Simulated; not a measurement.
## SnSeS (1T monolayer (Janus)): converging the G0W0 gap

Wanted: a G0W0 gap for SnSeS (1T monolayer (Janus)) that is converged in bands and cutoff, or an estimate of the limit.

Method: G0W0 on PBE, plane waves, PAW; PAW set soft_1.

## (1) Starting point

The cell holds 3 atoms: 1 Sn, 1 S and 1 Se. Its edges and angles: a = 3.788 Å, b = 3.788 Å, c = 29.300 Å, α = 90.0°, β = 90.0°, γ = 120.0°. Vacuum lies along c.

The structure was relaxed with PBE. The runs that relaxed it are not among those shown. The Coulomb interaction is cut off across the vacuum.

## (2) 116 empty bands, screening to 27 eV

Now the one-shot GW correction: screening in the RPA, then the self-energy of the levels asked for. This step takes PAW set soft_1 files.

File input.yaml:

```yaml
crystal:
  lattice:
    - [3.7883324457, 0.0, 0.0]
    - [-1.8941662229, 3.280792136, 0.0]
    - [0.0, 0.0, 29.3]
  atoms:
    - { symbol: Sn, position: [0.0, 0.0, 0.5026720531] }
    - { symbol: S, position: [0.3333333333, 0.6666666667, 0.5523797942] }
    - { symbol: Se, position: [0.6666666667, 0.3333333333, 0.4476202058] }
  periodic: [true, true, false]
kpoints:
  mp_grid: { grid: [6, 6, 1] }
hamiltonian:
  xc: pbe
  pseudopotentials: { kind: paw, paw: { folder: soft_1 } }
scf:
  occupations: { method: fixed }
gw:
  n_empty_bands: 116
  ecut_chi: 27.0
  qp_bands: [v2, c2]
  qp_kpoints: band_edges
  screening: { model: contour_deformation }
```

Started as:

```sh
$ dft run input.yaml --threads 8 --pin off --max-ram 17510MiB --backend cpu --events-out ev --progress --plain --runs-dir out
```

Numbers of over 12 decimals in the logs are rounded to 6 here.

The log of the run:

```text
Engine: dft, aarch64-unknown-linux-gnu
Pseudopotentials: kind: paw
Pseudopotential: Sn, paw, valence charge 14, recommended cutoff 420 eV (normal), soft_1/Sn.paw
Pseudopotential: S, paw, valence charge 6, recommended cutoff 420 eV (normal), soft_1/S.paw
Pseudopotential: Se, paw, valence charge 16, recommended cutoff 420 eV (normal), soft_1/Se.paw
Functional definition: PBE
  parameter kappa = 0.804
  parameter beta = 0.066725
  exchange = pbe_x(kappa = kappa, mu = beta*pi^2/3)
  correlation = pbe_c(beta = beta)
Crystal: 3 atoms, lattice volume = 364.162 Å³
Basis set: ecut = 420 eV, 7093 PW (Γ)
Bands: 22, of which v1, the nominal top of the filled ones, is band 18 counted from 1 (17 counted from 0)
Symmetry: 6 space group operations
Space group: P3m1 (ITA 156), of the structure as read, at distance tolerance 7.1e-5 Å
k-points: 7 of 36 (time reversal used)
Non-local potential: Sn, projectors of the file, l = 0: 2, l = 1: 2, l = 2: 2, l = 3: 1
Non-local potential: S, projectors of the file, l = 0: 2, l = 1: 2, l = 2: 1
Non-local potential: Se, projectors of the file, l = 0: 2, l = 1: 2, l = 2: 3, l = 3: 1
PAW form: soft (Blöchl's): semilocal exchange-correlation on the pseudo side does not see the compensation charge
PAW one-centre angular grid: Sn, 590 points (default); XC on 64 Gauss nodes
PAW one-centre angular grid: S, 110 points (default); XC on 64 Gauss nodes
PAW one-centre angular grid: Se, 590 points (default); XC on 64 Gauss nodes
Initial density: superposition of atomic densities (neutral atoms: chi_scale 0, normalization atom)
Initial wavefunctions: pseudopotential atomic-orbital guess
Functional: x = pbe(κ = 0.804, μ = 0.219515), c = pbe(β = 0.066725)
SCF iter   1: F=—  HF=-12396.886376 eV  |F-HF|=—  |Δ(HF+E_count)|=         —  Δρ=1.59e-2  dr2=1.52e0  ethr=3.10e-3  ⟨swp⟩=8.1  Hψ=810  notcnv=0  defer=13
preconditioner: auto → none  [insulator: Δε(μ)=1.217 eV  Ē_g=15.286 eV  n_scr=16 (ndim 8)  ℏωp=9.9 eV  f_vac=0.763  ε∞_Penn≈1.4]
SCF iter   2: F=—  HF=-12396.626227 eV  |F-HF|=—  |Δ(HF+E_count)|=   2.60e-1  Δρ=9.11e-3  dr2=1.19e0  ethr=3.10e-3  ⟨swp⟩=5.0  Hψ=426  notcnv=0  defer=11
SCF iter   3: F=—  HF=-12396.720660 eV  |F-HF|=—  |Δ(HF+E_count)|=   9.44e-2  Δρ=8.17e-3  dr2=2.37e0  ethr=3.10e-3  ⟨swp⟩=5.4  Hψ=319  notcnv=0  defer=13
SCF iter   4: F=—  HF=-12396.477219 eV  |F-HF|=—  |Δ(HF+E_count)|=   2.43e-1  Δρ=3.81e-3  dr2=9.59e-2  ethr=3.10e-3  ⟨swp⟩=4.1  Hψ=263  notcnv=0  defer=13
SCF iter   5: F=—  HF=-12396.469258 eV  |F-HF|=—  |Δ(HF+E_count)|=   7.96e-3  Δρ=1.68e-3  dr2=6.69e-3  ethr=2.66e-4  ⟨swp⟩=4.0  Hψ=272  notcnv=0  defer=14
SCF iter   6: F=—  HF=-12396.470003 eV  |F-HF|=—  |Δ(HF+E_count)|=   7.44e-4  Δρ=3.23e-4  dr2=2.98e-4  ethr=1.86e-5  ⟨swp⟩=4.1  Hψ=277  notcnv=0  defer=14
SCF iter   7: F=—  HF=-12396.470065 eV  |F-HF|=—  |Δ(HF+E_count)|=   6.24e-5  Δρ=5.83e-5  dr2=1.02e-5  ethr=8.28e-7  ⟨swp⟩=3.4  Hψ=354  notcnv=0  defer=14
SCF iter   8: F=—  HF=-12396.470069 eV  |F-HF|=—  |Δ(HF+E_count)|=   3.70e-6  Δρ=1.75e-5  dr2=7.20e-7  ethr=2.83e-8  ⟨swp⟩=3.6  Hψ=319  notcnv=0  defer=14
SCF iter   9: F=-12396.470069 eV  HF=-12396.470070 eV  |F-HF|=5.51e-8  |Δ(HF+E_count)|=   5.42e-7  Δρ=4.76e-6  dr2=8.13e-8  ethr=2.78e-10  ⟨swp⟩=17.1  Hψ=1042  notcnv=0
SCF 1 converged in 9 iterations: F = -12396.470069 eV  dr2 = 8.13e-8
  greatest PAW one-centre occupation: 1.000 electrons in one spin orbital (limit 2), on the Se atom at site 2 (counted from 0), in its partial waves of l = 2
NSCF: frozen V_eff on 7 k-points
G₀W₀ screening: q 1/7
[... further progress lines ...]
SCF converged after 9 iterations
Free energy (F): -12396.470069 eV
Harris-Foulkes:  -12396.470070 eV  (|F-HF|=5.51e-8)
Internal energy: -12396.470069 eV  (E = F + TS)
E sigma→0 (E₀):  -12396.470069 eV
Fermi energy:    -6.252340 eV
--- Per-component energies (eV) ---
  E_band       = -979.899365
  E_kinetic    = 382.991236
  E_local      = -59618.031331  (includes V_loc(G=0)·N_el)
  E_nonlocal   = -174.888590
  E_hartree    = 29602.962077
  E_xc         = -298.188357
  E_vxc        = -251.235010  (∫ρ·V_xc dr)
  E_paw        = -7110.302315  (= ΣΔE_a)
  E_vpaw       = -524.629805  (= ΣTr[D̂ρ^β])
  E_aug_tail   = -0.000088  (compensation charges beyond the density's cutoff)
  E_ewald      = 24818.987297
  E_smearing   = -0.000000  (= −TS)
  E_closure    = -0.000000  (closes the sum)
  Σ components = -12396.470069   (vs F -12396.470069, Δ=0.00e0)
--- Band table (eV; the first three rows and the last of 7) ---
  k-point 0: bands = [... 14 lower, -7.1456, -7.1456, -6.2523, -6.2523, -4.5987, -2.9803, -1.4558, -1.4558]
  k-point 1: bands = [... 14 lower, -7.6411, -7.4674, -7.1672, -6.3101, -3.9810, -2.2161, -1.1830, -0.9099]
  k-point 2: bands = [... 14 lower, -8.4407, -8.3477, -6.9789, -6.5291, -4.7786, -1.9088, -0.5743, -0.3194]
  k-point 6: bands = [... 14 lower, -9.7748, -9.4853, -7.1600, -7.0216, -4.2243, -0.7617, -0.6465, 0.4700]
--- G₀W₀: contour deformation, 7 samples at zero and on the imaginary axis and 3 off it, 36 q-points, 116 empty bands' worth ---
  eigenvalues of the whole cell's RPA ε∞ on this k-mesh (on a slab, of 1 + 4πα/V) = 1.1644, 2.9721, 2.9721; static W/v taken at q = 0 is 0.538282
  bands read: the sum over 134 bands ends inside a degenerate multiplet in 1 slot, whose members it reads at an even weight; the widest, k=0: bands 134 to 135 (counted from 1) at 1/2 each
  gw.qp_kpoints: band_edges: 6 of 7 stored k-points solved, in 1 pass; an edge of the gap read off the rows below is read off those points alone
    valence top: of the k-points left out ik 5 came nearest to being solved in a further pass, in band 18 (counted from 1, as in the quasiparticle table): it holds the edge there only if its correction is more favourable than any solved in that band by at least 0.553 eV; those differ by 0.161 eV
    conduction bottom: of the k-points left out ik 5 came nearest to being solved in a further pass, in band 19 (counted from 1, as in the quasiparticle table): it holds the edge there only if its correction is more favourable than any solved in that band by at least 0.847 eV; those differ by 0.180 eV
  `?` marks the rows in doubt; gw_qp.tsv's column doubts and the gw_qp event give each row's grounds
    ik  band        ε_KS         Σx   Σc(E_QP)       V_xc       Z   E_QP_lin       E_QP  E_QP is
     0    17     -6.2523   -17.5309     2.0108   -15.4594  0.7312    -6.3131    -6.3130  root
     0    18     -6.2523   -17.5309     2.0108   -15.4594  0.7312    -6.3131    -6.3130  root
     0    19     -4.5987   -11.1598    -2.4073   -14.5871  0.7642    -3.5393    -3.5787  root
     0    20     -2.9803    -8.1181    -3.2549   -12.2862  0.7721    -2.0350    -2.0671  root
     1    17     -7.1672   -16.9280     2.6509   -14.0125  0.7058    -7.4353    -7.4318  root
     1    18     -6.3101   -17.5848     2.0513   -15.4686  0.7286    -6.3751    -6.3749  root
     1    19     -3.9810   -11.7779    -2.6204   -15.5506  0.7436    -2.7590    -2.8288  root
     1    20     -2.2161    -7.8041    -3.3138   -12.0491  0.7688    -1.2529    -1.2849  root
     2    17     -6.9789   -17.3089     2.5889   -14.4875  0.7098    -7.2137    -7.2114  root
     2    18     -6.5291   -17.5667     2.1485   -15.3161  0.7230    -6.6317    -6.6313  root
     2    19     -4.7786   -10.7256    -2.5101   -14.2849  0.7520    -3.6827    -3.7293  root
     2    20     -1.9088    -7.8113    -3.3724   -12.1271  0.7623    -0.9396    -0.9655  root
     3    17     -6.9623   -17.3150     2.5261   -14.5571  0.7096    -7.1966    -7.1941  root
     3    18     -6.6449   -17.5596     2.1971   -15.2427  0.7198    -6.7653    -6.7648  root
     3    19     -5.2798   -10.6292    -2.3360   -13.9557  0.7547    -4.2519    -4.2893  root ?
     3    20     -1.9961    -7.6282    -3.3806   -11.9322  0.7756    -1.0310    -1.0728  root
     4    17     -7.2060   -16.8142     2.3105   -14.3018  0.7052    -7.4094    -7.4079  root
     4    18     -6.7425   -17.2797     2.3984   -14.6917  0.7173    -6.9335    -6.9321  root
     4    19     -3.9892   -11.7925    -2.6849   -15.6482  0.7370    -2.7378    -2.8184  root
     4    20     -1.3382    -7.8927    -3.5867   -12.5148  0.7584    -0.2494    -0.3028  root
     6    17     -7.1600   -17.2951     2.6432   -14.4307  0.6964    -7.3823    -7.3812  root
     6    18     -7.0216   -17.1464     2.4015   -14.5230  0.7118    -7.2458    -7.2436  root
     6    19     -4.2243   -11.1705    -2.6774   -14.9754  0.7385    -3.0295    -3.0966  root
     6    20     -0.7617    -7.8342    -3.6027   -12.4254  0.7562     0.2921     0.2267  root
```

Wall time 22 s (8 threads of Arm Neoverse V1, shared host); peak memory 1.8 GiB; 2.5 min of CPU time.

Reading the cycles: dr2 is the Hartree energy of the density residual (eV), the measure of convergence; HF is the Harris–Foulkes estimate of the energy, which meets the free energy F at convergence.

Numbers from this step:

```
bands summed                                 : 134
plane waves in the screening matrix          : 127
q-points in the mesh                         : 36
G0W0 gap on the mesh                         : 2.024 eV
k of the valence top                         : 0, 0, 0
k of the conduction bottom                   : 0, -0.5, 0
starting gap on the mesh                     : 0.9725 eV
Z at the valence top                         : 0.7312
Z at the conduction bottom                   : 0.7547
least direct G0W0 gap on the computed points : 2.476 eV
```

The gap on the mesh goes from 0.97 eV to 2.02 eV, a correction of +1.05 eV. The program marks an edge row as in doubt. Between the two edge states, bare exchange in place of the xc potential would open the gap by 5.40 eV, and correlation takes back 4.35 eV.

## (3) 328 empty bands, screening to 54 eV

Bands and screening cutoff are moved together, since each hides the error of the other.

input.yaml: that of step 2 with these lines changed.

```diff
@@ -18,4 +18,4 @@
 gw:
-  n_empty_bands: 116
-  ecut_chi: 27.0
+  n_empty_bands: 328
+  ecut_chi: 54.0
   qp_bands: [v2, c2]
```

The log of the run:

```text
[...]
Crystal: 3 atoms, lattice volume = 364.162 Å³
Basis set: ecut = 420 eV, 7093 PW (Γ)
Bands: 22, of which v1, the nominal top of the filled ones, is band 18 counted from 1 (17 counted from 0)
Symmetry: 6 space group operations
[...]
k-points: 7 of 36 (time reversal used)
[...]
SCF iter   1: F=—  HF=-12396.886376 eV  |F-HF|=—  |Δ(HF+E_count)|=         —  Δρ=1.59e-2  dr2=1.52e0  ethr=3.10e-3  ⟨swp⟩=8.1  Hψ=810  notcnv=0  defer=13
[...]
SCF iter   9: F=-12396.470069 eV  HF=-12396.470070 eV  |F-HF|=5.51e-8  |Δ(HF+E_count)|=   5.42e-7  Δρ=4.76e-6  dr2=8.13e-8  ethr=2.78e-10  ⟨swp⟩=17.1  Hψ=1042  notcnv=0
SCF 1 converged in 9 iterations: F = -12396.470069 eV  dr2 = 8.13e-8
[...]
NSCF: frozen V_eff on 7 k-points
G₀W₀ screening: q 1/7
[... further progress lines ...]
SCF converged after 9 iterations
Free energy (F): -12396.470069 eV
[...]
Internal energy: -12396.470069 eV  (E = F + TS)
E sigma→0 (E₀):  -12396.470069 eV
Fermi energy:    -6.252340 eV
[...]
--- Band table (eV; the first three rows and the last of 7) ---
  k-point 0: bands = [... 14 lower, -7.1456, -7.1456, -6.2523, -6.2523, -4.5987, -2.9803, -1.4558, -1.4558]
  k-point 1: bands = [... 14 lower, -7.6411, -7.4674, -7.1672, -6.3101, -3.9810, -2.2161, -1.1830, -0.9099]
  k-point 2: bands = [... 14 lower, -8.4407, -8.3477, -6.9789, -6.5291, -4.7786, -1.9088, -0.5743, -0.3194]
  k-point 6: bands = [... 14 lower, -9.7748, -9.4853, -7.1600, -7.0216, -4.2243, -0.7617, -0.6465, 0.4700]
[...]
0    17     -6.2523   -17.5309     1.7058   -15.4594  0.7228    -6.6228    -6.6181  root
     0    18     -6.2523   -17.5309     1.7058   -15.4594  0.7228    -6.6228    -6.6181  root
     0    19     -4.5987   -11.1598    -2.6932   -14.5871  0.7576    -3.8490    -3.8646  root
     0    20     -2.9803    -8.1181    -3.5264   -12.2862  0.7677    -2.3250    -2.3386  root
     1    17     -7.1672   -16.9280     2.4137   -14.0125  0.7001    -7.6825    -7.6691  root
     1    18     -6.3101   -17.5848     1.7580   -15.4686  0.7200    -6.6728    -6.6683  root
     1    19     -3.9810   -11.7779    -2.9485   -15.5506  0.7361    -3.1283    -3.1568  root
     1    20     -2.2161    -7.8041    -3.5927   -12.0491  0.7663    -1.5532    -1.5637  root
[...]
6    17     -7.1600   -17.2951     2.4127   -14.4307  0.6894    -7.6210    -7.6117  root
     6    18     -7.0216   -17.1464     2.1590   -14.5230  0.7052    -7.4968    -7.4861  root
     6    19     -4.2243   -11.1705    -2.9897   -14.9754  0.7313    -3.3808    -3.4090  root
     6    20     -0.7617    -7.8342    -3.8882   -12.4254  0.7494    -0.0301    -0.0588  root
```

Run time: 1.7 min. Hardware: 8 threads; peak memory 5 GiB; 13 min of CPU time.

Numbers from this step:

```
bands summed                                 : 346
plane waves in the screening matrix          : 323
q-points in the mesh                         : 36
G0W0 gap on the mesh                         : 2.035 eV
k of the valence top                         : 0, 0, 0
k of the conduction bottom                   : 0, -0.5, 0
starting gap on the mesh                     : 0.9725 eV
Z at the valence top                         : 0.7228
Z at the conduction bottom                   : 0.7483
least direct G0W0 gap on the computed points : 2.450 eV
```

Against the run with 6×6×1 mesh, 116 empty bands, screening to 27 eV, PAW set soft_1 files, the gap moves by +0.011 eV.

## (4) 706 empty bands, screening to 90 eV

input.yaml: that of step 3 with these lines changed.

```diff
@@ -17,5 +17,6 @@
   occupations: { method: fixed }
+  convergence: { dr2_threshold: 1.0e-10 }
 gw:
-  n_empty_bands: 328
-  ecut_chi: 54.0
+  n_empty_bands: 706
+  ecut_chi: 90.0
   qp_bands: [v2, c2]
```

The log of the run:

```text
[...]
Crystal: 3 atoms, lattice volume = 364.162 Å³
Basis set: ecut = 420 eV, 7093 PW (Γ)
Bands: 22, of which v1, the nominal top of the filled ones, is band 18 counted from 1 (17 counted from 0)
Symmetry: 6 space group operations
[...]
k-points: 7 of 36 (time reversal used)
[...]
1    20     -2.2159    -7.8040    -3.7642   -12.0489  0.7653    -1.7314    -1.7352  root
[...]
6    17     -7.1599   -17.2952     2.2125   -14.4306  0.6855    -7.8324    -7.8119  root
     6    18     -7.0215   -17.1464     1.9543   -14.5229  0.7016    -7.7172    -7.6906  root
     6    19     -4.2242   -11.1704    -3.2200   -14.9754  0.7279    -3.6267    -3.6392  root
     6    20     -0.7616    -7.8341    -4.0655   -12.4252  0.7449    -0.2213    -0.2359  root
[key lines of the parts left out:]
SCF converged after 12 iterations
Free energy (F): -12396.470070 eV
Fermi energy:    -6.252219 eV
```

Run time: 9.2 min. Hardware: 8 threads; peak memory 14 GiB; 71 min of CPU time.

Numbers from this step:

| Item | Value |
| --- | --- |
| bands summed | 724 |
| plane waves in the screening matrix | 651 |
| G0W0 gap on the mesh | 2.074 eV |
| k of the valence top | 0, 0, 0 |
| k of the conduction bottom | 0, -0.5, 0 |
| starting gap on the mesh | 0.9725 eV |
| least direct G0W0 gap on the computed points | 2.466 eV |

Against the run with 6×6×1 mesh, 328 empty bands, screening to 54 eV, PAW set soft_1 files, the gap moves by +0.04 eV.

(Continued in part 2 of 2.)

[Paths, hosts, dates, memory and timing lines, banners, echoed tables and standing remarks are left out of the program output.]

[Logs are printed without paths, hosts, clocks, repeated set-up lines and the standing remarks that a program may print on its own settings, such as how far it seeks lower states.]

[Runs of the session that timed out or met a known fault of the program may be left out.]

[Cells called generated may have been cut or substituted from an entry of the Crystallography Open Database or the Materials Project.]

[Hosts, paths, dates, database ids (printed as entryN), source tags and the programs' standing remarks are cut or masked in the printed files.]
